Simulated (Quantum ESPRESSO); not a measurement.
# Fe3Si: energy over the lowest, ferro +++ against volume, fitted and tested on a withheld row

System: Fe3Si, 3 Fe and 1 Si in the cell, space group Fm-3m. From the study “How volume moves the moments of Fe3Si”.

Method: PBE; plane waves with GBRV 1.5 PBE potentials (Quantum ESPRESSO 7.5). Settings shared by all rows: cutoff 544.23 eV, 10×10×10 k-mesh, fermi-dirac occupations, smearing width 0.05 eV. Only a parallel start was run beside the spinless one, so opposed or spiral orders, which may lie lower, are not probed.

The table, with one value held back:

```tsv
volume (factor)	energy over the lowest, ferro +++ (meV an atom)
0.91	37.57
0.94	10.36
0.97	0.00
1	4.36
1.03	20.95
1.06	46.36
1.09	?
```

**Question.** What energy over the lowest, ferro +++ should the row at volume = 1.09 factor hold? Fit a suitable law to the other rows.

**Law.** Energy against volume follows the Birch–Murnaghan form, which is a polynomial in the Eulerian strain: third order, a cubic in t = (V/1)^(−2/3) − 1. In symbols, E = c0 + c1 t + c2 t² + c3 t³, with energy over the lowest, ferro +++ in meV an atom.

**Fit.** Least squares on 6 rows gives c0 = 4.5298, c1 = -532.564, c2 = 15335.2 and c3 = 11304.7.

```tsv
volume (factor)	t	computed	fit	computed − fit
0.91	0.064892	37.57	37.637	-0.067
0.94	0.042113	10.36	10.143	0.217
0.97	0.020514	0.00	0.156	-0.156
1	0	4.36	4.530	-0.170
1.03	-0.019513	20.95	20.677	0.273
1.06	-0.038101	46.36	46.458	-0.098
```

The slope vanishes at t = 0.01704, so the minimum lies at V = 1 × (1 + t)^(−3/2) = 0.975. That is the minimum of this magnetic state alone.

**Prediction.** At volume = 1.09 factor, t = -0.055833, so the law predicts 80.101 meV an atom. The computed value is 77.50 meV an atom, 2.601 below the prediction. The row lies beyond the fitted rows, so this is an extrapolation. The miss is 15 times the rms residual of the fit, 0.177.

So the prediction fails: the law follows the fitted rows but not this one.

Measured cost of this study's runs, whether or not they are used above (Quantum ESPRESSO's pw.x, SCF, Fe3Si, 4 atoms, k-mesh 10×10×10, cutoff 544.2 eV), all on 4 MPI ranks of Arm Neoverse N1, shared host:

| level | runs | wall time |
| --- | --- | --- |
| PBE, spin-polarised | 7 | 50 to 85 s each |
| PBE | 7 | 27 to 45 s each |

[Logs and program files are shortened in this print: banners, set-up blocks, solver, clock and traceback lines can be left out without a mark of their own.]

[Logs are printed without paths, hosts, clocks, repeated set-up lines and the standing remarks that a program may print on its own settings, such as how far it seeks lower states.]

[Hosts, paths, dates, database ids (printed as entryN), source tags and the programs' standing remarks are cut or masked in the printed files.]

[Where a cell is said to come from a database of computed structures, the database is the Materials Project.]
